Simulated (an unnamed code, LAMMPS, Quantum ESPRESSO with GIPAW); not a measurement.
# What 33S NMR sees in a model thiophosphate glass

The model is a thiophosphate glass of 29 atoms, P4Li10S15, relaxed by DFT.

```
P Li S
1.0
     8.10319   -0.21637    0.46774
    -0.21637    8.92376   -0.05199
     0.46774   -0.05199    7.91618
P Li S
4 10 15
Direct
  0.19831 0.52829 0.64129
  0.69919 0.57181 0.00974
  0.58707 0.03740 0.49453
  0.19104 0.02410 0.31244
  0.37741 0.36263 0.02834
  0.84609 0.81702 0.19386
  0.53256 0.79949 0.79404
  0.13755 0.32065 0.38237
  0.83683 0.27778 0.14252
  0.98387 0.79622 0.56598
  0.08760 0.65554 0.97431
  0.54104 0.32697 0.64637
  0.41299 0.71090 0.36783
  0.91429 0.29068 0.69544
  0.13104 0.80455 0.26083
  0.10675 0.07593 0.55212
  0.13297 0.16695 0.12829
  0.67543 0.35720 0.90033
  0.25194 0.74781 0.69685
  0.67550 0.82681 0.46255
  0.75072 0.21434 0.44127
  0.45425 0.07154 0.27306
  0.38398 0.45120 0.46826
  0.46537 0.06441 0.72666
  0.82244 0.75242 0.88158
  0.15319 0.39899 0.85535
  0.46038 0.63560 0.06506
  0.98185 0.51139 0.52919
  0.83215 0.54192 0.20831
```

Atoms are numbered through the whole cell, in this order.

```csv
atom,surroundings,further,mean bond (Å),bridge angle (°)
S15,non-bridging P-S,near 4 Li,2.043,-
S16,non-bridging P-S,near 3 Li,2.000,-
S17,non-bridging P-S,near 3 Li,2.063,-
S18,non-bridging P-S,near 4 Li,2.101,-
S19,non-bridging P-S,near 4 Li,2.039,-
S20,non-bridging P-S,near 4 Li,2.048,-
S21,non-bridging P-S,near 3 Li,2.028,-
S22,bridging P-S-P,-,2.171,115
S23,non-bridging P-S,near 3 Li,2.056,-
S24,non-bridging P-S,near 2 Li,2.003,-
S25,non-bridging P-S,near 4 Li,2.068,-
S26,non-bridging P-S,near 3 Li,2.053,-
S27,non-bridging P-S,near 3 Li,2.046,-
S28,non-bridging P-S,near 3 Li,2.058,-
S29,non-bridging P-S,near 3 Li,2.038,-
```

Q: Estimate the NMR parameters of these atoms (PBE; GIPAW shieldings, PAW field gradients).

σ_iso holds no macroscopic shape term. C_Q is for 33S.

```csv
atom,σ_iso (ppm),span (ppm),C_Q (MHz),η_Q
S15,293.6,515.7,-31.2,0.16
S16,376.7,258.4,-31.0,0.19
S17,302.0,476.0,-30.9,0.10
S18,303.3,607.0,-30.8,0.03
S19,300.5,384.0,-30.2,0.08
S20,305.2,578.4,-31.2,0.08
S21,272.5,382.8,-31.2,0.23
S22,99.9,610.3,34.0,0.60
S23,310.1,457.4,-30.5,0.04
S24,334.0,187.8,-31.7,0.09
S25,247.5,503.5,-31.2,0.15
S26,306.3,395.2,-30.1,0.03
S27,248.2,530.3,-31.5,0.08
S28,329.0,488.8,-30.7,0.23
S29,254.1,448.5,-31.5,0.06
```

A cell this small, quenched at 20 K/ps, samples local units but gives no reliable shares of them. The network was inherited from an oxide model and only relaxed after the swap, so homopolar bonds and edge-sharing tetrahedra are likely too rare. The k mesh (2×2×2, shifted) is coarse and was not converged for this cell.

Source: calculation with the unnamed code and Quantum ESPRESSO with GIPAW.

Wall times in the study that this comes from, which may hold more runs than are used here (PBE, Li10P4S15, 29 atoms, k-mesh 2×2×2), on shared hosts:

| program | run | cutoff | hardware | wall time |
| --- | --- | --- | --- | --- |
| unnamed code | SCF and fields at the nuclei | 420 eV | 8 threads of Arm Neoverse V2 | 7.2 s |

Each time is that of one step. Some steps read the files of earlier runs, which need not all be listed here.

[Logs are printed without paths, hosts, clocks, repeated set-up lines and the standing remarks that a program may print on its own settings, such as how far it seeks lower states.]

[Hosts, paths, dates, database ids (printed as entryN), source tags and the programs' standing remarks are cut or masked in the printed files.]

[Where a shifted k mesh is named, it is that of the shielding runs; field gradients and relaxations by the unnamed code can have run on the unshifted mesh.]

[This study's Quantum ESPRESSO runs used a patched development version (8.0dev).]
